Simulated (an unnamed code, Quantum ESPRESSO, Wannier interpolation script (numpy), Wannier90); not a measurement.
# free-standing square Ti monolayer, spacing 2.603 A: intrinsic Hall effects, part 2 of 2

Aim: the intrinsic anomalous Hall and Nernst conductivities of free-standing square Ti monolayer, spacing 2.603 A, and how far they are converged.

Quantum ESPRESSO and Wannier90; PBE, plane waves, spinors with spin–orbit coupling; Wannier interpolation.

So far. Step 2 (SCF on spinors): The run ends ferromagnetic, in the typed pattern.

## (7) Check of the interpolation

Level of this step: PBE plane-wave DFT on spinors with spin-orbit coupling, PseudoDojo norm-conserving fully relativistic potentials; Wannier interpolation (Wannier90).

Before any sum the model is held against the path.

The input, w.win:

```
(the same file with)
geninterp = true
```

Run with:

```sh
> OMP_NUM_THREADS=1 postw90.x w > geninterp.out
```

What it wrote:

```text
[excerpt: banners, tables of k-points and intermediate centres left out]
                                    SYSTEM
                                    ------
                              Lattice Vectors (Ang)
                    a_1     2.603000   0.000000   0.000000
                    a_2     0.000000   2.603000   0.000000
                    a_3     0.000000   0.000000  14.000000
                   Unit Cell Volume:      94.85853  (Ang^3)
                        Reciprocal-Space Vectors (Ang^-1)
                    b_1     2.413825   0.000000   0.000000
                    b_2     0.000000   2.413825   0.000000
                    b_3     0.000000   0.000000   0.448799
 *----------------------------------------------------------------------------*
 |   Site       Fractional Coordinate          Cartesian Coordinate (Ang)     |
 +----------------------------------------------------------------------------+
 | ti   1   0.00000   0.00000   0.50000   |    0.00000   0.00000   7.00000    |
 *----------------------------------------------------------------------------*
 *-------------------------------- POSTW90 -----------------------------------*
 |  Number of Wannier Functions               :                18             |
 |  Number of electrons per state             :                 1             |
 |  Scissor shift applied to conduction bands :             0.000             |
 |  Number of valence bands                   :       not defined             |
 |  Fermi energy (eV)                         :             0.000             |
 |  Output verbosity (1=low, 5=high)          :                 1             |
 |  Timing Level (1=low, 5=high)              :                 1             |
 |  Optimisation (0=memory, 3=speed)          :                 3             |
[... cut ...]
 *----------------------------------------------------------------------------*
 *----------------------------------------------------------------------------*
 *------------------------Generic Band Interpolation--------------------------*
 |  Compute Properties at given k-points      :                 T             |
 |  Calculate band gradients                  :                 F             |
 |  Write data into a single file             :                 T             |
 *----------------------------------------------------------------------------*
 *---------------------------------- K-MESH ----------------------------------*
 +----------------------------------------------------------------------------+
 |                    Distance to Nearest-Neighbour Shells                    |
 |                    ------------------------------------                    |
 |          Shell             Distance (Ang^-1)          Multiplicity         |
 |          -----             -----------------          ------------         |
 +----------------------------------------------------------------------------+
 | The b-vectors are chosen automatically                                     |
 | The following shells are used:                       1,  2                 |
 +----------------------------------------------------------------------------+
 |                        Shell   # Nearest-Neighbours                        |
 |                        -----   --------------------                        |
 |                          1               2                                 |
 |                          2               4                                 |
 +----------------------------------------------------------------------------+
 | Completeness relation is fully satisfied [Eq. (B1), PRB 56, 12847 (1997)]  |
 +----------------------------------------------------------------------------+
 |                  b_k Vectors (Ang^-1) and Weights (Ang^2)                  |
 |                  ----------------------------------------                  |
 |            No.         b_k(x)      b_k(y)      b_k(z)        w_b           |
 |            ---        --------------------------------     --------        |
 +----------------------------------------------------------------------------+
 |                           b_k Directions (Ang^-1)                          |
 |                           -----------------------                          |
 |            No.           x           y           z                         |
 |            ---        --------------------------------                     |
 +----------------------------------------------------------------------------+
 Reading restart information from file w.chk :
 written on   at 20:24:31 ... done
 *---------------------------------------------------------------------------*
 |                      Generic Band Interpolation routines                  |
 *---------------------------------------------------------------------------*
 |                                All done.                                  |
 *---------------------------------------------------------------------------*
 All done: postw90 exiting
```

Wannier model against the run's bands. The electronic bands at the labelled points (eV, zero at the Fermi level; # counts the bands kept):

| point | #1 | #2 | #3 | #4 | #5 | #6 | #7 | #8 |
| --- | --- | --- | --- | --- | --- | --- | --- | --- |
| Γ | -4.30 | -3.76 | -1.56 | -0.88 | -0.72 | -0.28 | -0.05 | 0.56 |
| halfway | -2.91 | -2.34 | -0.78 | -0.71 | -0.02 | 0.19 | 0.23 | 0.86 |
| X | -1.39 | -1.23 | -0.74 | -0.60 | 0.99 | 1.71 | 1.91 | 1.93 |
| halfway | -1.11 | -0.93 | -0.81 | -0.07 | 0.85 | 0.98 | 1.49 | 1.59 |
| M | -2.41 | -2.18 | -0.25 | -0.23 | 0.59 | 0.60 | 1.95 | 2.59 |
| halfway | -1.76 | -1.36 | -0.47 | 0.36 | 0.53 | 0.66 | 0.99 | 1.21 |
| Γ | -4.30 | -3.76 | -1.56 | -0.88 | -0.72 | -0.28 | -0.05 | 0.56 |

The same for DFT:

| point | #1 | #2 | #3 | #4 | #5 | #6 | #7 | #8 |
| --- | --- | --- | --- | --- | --- | --- | --- | --- |
| Γ | -4.30 | -3.76 | -1.56 | -0.88 | -0.72 | -0.28 | -0.05 | 0.56 |
| X | -1.46 | -1.22 | -0.63 | -0.58 | 0.98 | 1.32 | 1.71 | 1.83 |
| M | -2.41 | -2.17 | -0.24 | -0.22 | 0.61 | 0.62 | 1.95 | 2.59 |
| Γ | -4.30 | -3.76 | -1.56 | -0.88 | -0.72 | -0.28 | -0.05 | 0.56 |

This step gave:

```yaml
miss_along_the_path_near_the_fermi_energy_r_m_s: 0.0554 eV
miss_along_the_path_near_the_fermi_energy_largest: 0.3334 eV
```

## (8) Hall conductivity by postw90

postw90 sums the same curvature point by point at zero temperature, here on a coarse mesh as a check of size and sign.

The input, w.win:

```
(the same file with)
berry = true
berry_task = ahc
berry_kmesh = 60 60 1
berry_curv_adpt_kmesh = 5
berry_curv_adpt_kmesh_thresh = 50
fermi_energy_min = -1.8345
fermi_energy_max = 0.1655
fermi_energy_step = 0.1
```

Run with:

```sh
> OMP_NUM_THREADS=1 mpirun -n 2 postw90.x w > ahc.out
```

What it wrote:

```text
[excerpt: banners, tables of k-points and intermediate centres left out]
                                    SYSTEM
                                    ------
                              Lattice Vectors (Ang)
                    a_1     2.603000   0.000000   0.000000
                    a_2     0.000000   2.603000   0.000000
                    a_3     0.000000   0.000000  14.000000
                   Unit Cell Volume:      94.85853  (Ang^3)
                        Reciprocal-Space Vectors (Ang^-1)
                    b_1     2.413825   0.000000   0.000000
                    b_2     0.000000   2.413825   0.000000
                    b_3     0.000000   0.000000   0.448799
 *----------------------------------------------------------------------------*
 |   Site       Fractional Coordinate          Cartesian Coordinate (Ang)     |
 +----------------------------------------------------------------------------+
 | ti   1   0.00000   0.00000   0.50000   |    0.00000   0.00000   7.00000    |
 *----------------------------------------------------------------------------*
 *-------------------------------- POSTW90 -----------------------------------*
 |  Number of Wannier Functions               :                18             |
 |  Number of electrons per state             :                 1             |
 |  Scissor shift applied to conduction bands :             0.000             |
 |  Number of valence bands                   :       not defined             |
 |  Fermi energy     :      21 steps from   -1.835 to    0.166 eV             |
 |  Output verbosity (1=low, 5=high)          :                 1             |
 |  Timing Level (1=low, 5=high)              :                 1             |
 |  Optimisation (0=memory, 3=speed)          :                 3             |
[... cut ...]
 ==========    -0.0000    -0.0000    47.1963
 Fermi energy (ev):   -0.8345
  Points triggering refinement:    0( 0.00%)
 AHC (S/cm)       x          y          z
 ==========    -0.0000     0.0000    15.9714
 Fermi energy (ev):   -0.7345
  Points triggering refinement:    0( 0.00%)
 AHC (S/cm)       x          y          z
 ==========    -0.0000    -0.0000     3.2942
 Fermi energy (ev):   -0.6345
  Points triggering refinement:    0( 0.00%)
 AHC (S/cm)       x          y          z
 ==========     0.0000    -0.0000    -1.7521
 Fermi energy (ev):   -0.5345
  Points triggering refinement:    0( 0.00%)
 AHC (S/cm)       x          y          z
 ==========     0.0000    -0.0000   -19.8310
 Fermi energy (ev):   -0.4345
  Points triggering refinement:    0( 0.00%)
 AHC (S/cm)       x          y          z
 ==========    -0.0000     0.0000    -4.6170
 Fermi energy (ev):   -0.3345
  Points triggering refinement:    0( 0.00%)
 AHC (S/cm)       x          y          z
 ==========    -0.0000     0.0000   -20.1336
 Fermi energy (ev):   -0.2345
  Points triggering refinement:   24( 0.67%)
 AHC (S/cm)       x          y          z
 ==========    -0.0000    -0.0000  -271.3458
 Fermi energy (ev):   -0.1345
  Points triggering refinement:    0( 0.00%)
 AHC (S/cm)       x          y          z
 ==========    -0.0000    -0.0000   -31.2876
 Fermi energy (ev):   -0.0345
  Points triggering refinement:    0( 0.00%)
 AHC (S/cm)       x          y          z
 ==========    -0.0000    -0.0000    -9.7050
 Fermi energy (ev):    0.0655
  Points triggering refinement:    0( 0.00%)
 AHC (S/cm)       x          y          z
 ==========     0.0000     0.0000    -9.2884
 Fermi energy (ev):    0.1655
  Points triggering refinement:    0( 0.00%)
 AHC (S/cm)       x          y          z
 ==========    -0.0000     0.0000    10.5325
 All done: postw90 exiting
```

T = 0 K, mesh [60, 60, 1]. Table of anomalous Hall conductivity, xy by shift of the Fermi energy, zero at the Fermi energy typed for the model:

| shift of the Fermi energy (eV) | anomalous Hall conductivity, xy (e²/h) |
| --- | --- |
| -1.000 | -0.001 |
| -0.900 | -0.01 |
| -0.800 | -0.05 |
| -0.700 | 0.014 |
| -0.600 | 0.021 |
| -0.500 | 0.034 |
| -0.400 | 0.066 |
| -0.300 | 0.154 |
| -0.200 | 0.517 |
| -0.100 | 0.171 |
| 0.000 | 0.058 |
| 0.100 | 0.012 |
| 0.200 | -0.007 |
| 0.300 | -0.072 |
| 0.400 | -0.017 |
| 0.500 | -0.073 |
| 0.600 | -0.98 |
| 0.700 | -0.113 |
| 0.800 | -0.035 |
| 0.900 | -0.034 |
| 1.000 | 0.038 |

The scan is centred on the Fermi energy typed for the model. At zero temperature and on this coarse mesh it is a rough check.

## (9) Berry-phase sums

The Berry curvature peaks sharply where spin–orbit coupling splits states near the Fermi energy, so the sum is repeated on finer meshes, and a temperature smooths the occupation step.

A script takes Wannier90's subspace and gauge as they are, with no iterations of its own, and reads the exact spin matrices. Pairs of states closer than 0.02 eV are damped in the spin and orbital sums (the key broadening serves the optics alone). Meshes are rounded to multiples of the Wannier mesh, and the results are averaged over the point group, which imposes its zeros and equalities. The cell holds 14.0 Å along the normal, vacuum included. Logs give S/cm of that cell; tables and results give the sheet's conductance, and components with a current or field along the normal have no meaning. The axis is that of the majority spin, which the programs print as a positive magnetization.

The input, berry.in:

```
seed = w
model = wannier90
reduce_mesh = true
fermi_energy = -0.83453
temperature = 300
threads = 2
electrons = 4
moments = -0.000 -0.000 0.590
meshes = 65 65 1  135 135 1  200 200 1
outer_window = -5.33 26.81
frozen_window = -5.33 2.17
broadening = 0.1
plane = -0.5 -0.5 -0.0  1 0 0  0 1 0
plane_points = 61
node_window = 0.2
node_mesh = 14
```

Run with:

```sh
> python berry.py berry.in
```

What it wrote:

```text
Wannier interpolation of Berry-phase quantities

 bands 81, functions 18, k-points 25 (5 5 1), neighbours 6
 states in the outer window: 61 to 80; frozen: 8 to 12
 subspace: Omega_I = 19.4401 A^2 [...]; least singular value of the projections 9.29e-02; [...]; share on the trial orbitals 0.9701
 total spread 34.6304 A^2
   n      centre (A)                     spread (A^2)
   1    0.0000    0.0000    7.0000     2.4260
   2    0.0000    0.0000    7.0000     2.5107
   3    0.0000    0.0000    7.0000     3.1461
   4    0.0000    0.0000    7.0000     2.7652
   5    0.0000    0.0000    7.0000     2.7339
   6    0.0000   -0.2603    7.0000     4.5025
[...]
sums are averaged over 16 operations of the point group (8 with time reversal)
 Fermi level of the model for 4 electrons at 300 K: -0.8859 eV (-51 meV from the typed one)
 model ready after 1 s

 anomalous Hall conductivity at the Fermi level (S/cm)
   mesh            T = 0: yz          zx          xy    |  T: yz          zx          xy       seconds   points summed
   65   65    1          0.0         0.0        33.6  |         0.0         0.0        34.9       1.0      4225
  135  135    1          0.0         0.0        24.1  |         0.0         0.0        36.2       0.6      2625
  200  200    1          0.0         0.0        28.9  |         0.0         0.0        35.1       1.3      5775
 mesh 65 65 1: spin Hall z:xy x:yz y:zx     -19.4      -0.8     -41.7; orbital     972.3    -200.8     516.2; Nernst   0.000   0.000   0.323
 mesh 135 135 1: spin Hall z:xy x:yz y:zx     -20.3      -0.7     -41.2; orbital     972.3    -200.8     515.9; Nernst   0.000   0.000   0.395
 mesh 200 200 1: spin Hall z:xy x:yz y:zx     -19.7      -0.7     -43.1; orbital     972.3    -201.0     516.2; Nernst   0.000   0.000   0.327
 largest part removed by the averaging on the shifted mesh 65 65 1 (noise of model and mesh): ahc 0, shc 2, ohc 1

 at the Fermi level, T = 300 K: states below 4.000, density of states 1.912 /eV a cell
 anomalous Nernst conductivity yz zx xy (A/(m K)):     0.000     0.000     0.327
 plasma energies xx yy zz (eV):    3.263    3.263    0.000
 spin moment of the model (muB):    0.000    0.000    1.102
 orbital moment about the atoms (muB):   0.0000   0.0000  -0.0101
 spin Hall conductivity ((hbar/e) S/cm); rows current, columns field
   x         0.0        0.0        0.0
             0.0        0.0       -0.7
             0.0       43.1        0.0
   y         0.0        0.0        0.7
             0.0        0.0        0.0
           -43.1        0.0        0.0
   z         0.0      -19.7        0.0
            19.7        0.0        0.0
             0.0        0.0        0.0
 orbital (atom-centred) Hall conductivity ((hbar/e) S/cm); rows current, columns field
   x         0.0        0.0        0.0
             0.0        0.0     -201.0
             0.0     -516.2        0.0
   y         0.0        0.0      201.0
             0.0        0.0        0.0
           516.2        0.0        0.0
   z         0.0      972.3        0.0
          -972.3        0.0        0.0
             0.0        0.0        0.0
[...]
curvature map on 61 x 61 points: largest |Omega| x y z (A^2)        0.0        0.0        5.4

 touching points of neighbouring bands within 0.2 eV: 10 found (0 s; the search isn't exhaustive)
    k (fractional)              lower band  E-EF (eV)  Chern number
  -0.1186  -0.1587   0.0000        5      -0.138 line or unresolved
   0.0137  -0.2767   0.0000        5       0.153 line or unresolved
  -0.2767   0.0137   0.0000        5       0.153 line or unresolved
   0.1545  -0.1207   0.0000        5      -0.150 line or unresolved
  -0.1207   0.1545   0.0000        5      -0.150 line or unresolved
   0.1188   0.1583   0.0000        5      -0.140 line or unresolved
  -0.1397  -0.4699   0.0000        4       0.163 line or unresolved
  -0.4699  -0.1397   0.0000        4       0.163 line or unresolved
   0.4568   0.1476   0.0000        4       0.115 line or unresolved
   0.1476   0.4568   0.0000        4       0.115 line or unresolved

 done after 4 s
```

It took 4.8 s on 2 threads; peak memory 0.13 GiB; 7.9 s of CPU time.

The model misses the run's bands near the Fermi energy by more than 50 meV r.m.s. or 400 meV, so its sums are not taken as properties.

Numbers from this step:

```
least singular value of the projections            : 0.09290
miss along the path near the Fermi energy, r.m.s.  : 0.0554 eV
miss along the path near the Fermi energy, largest : 0.3334 eV
```

## (10) What came out

- Hall conductivities: none obtained

In words: No Hall value is taken from this chain: the model missed its limits, as told above.

[Logs and program files are shortened in this print: banners, set-up blocks, solver, clock and traceback lines can be left out without a mark of their own.]

[Logs are printed without paths, hosts, clocks, repeated set-up lines and the standing remarks that a program may print on its own settings, such as how far it seeks lower states.]

[Hosts, paths, dates, database ids (printed as entryN), source tags and the programs' standing remarks are cut or masked in the printed files.]

[Where a cell is said to come from a database of computed structures, the database is the Materials Project.]

[Lattice constants of own cells that a recipe calls measured were typed without a cited source.]

[This study's Quantum ESPRESSO runs used version 7.5.]
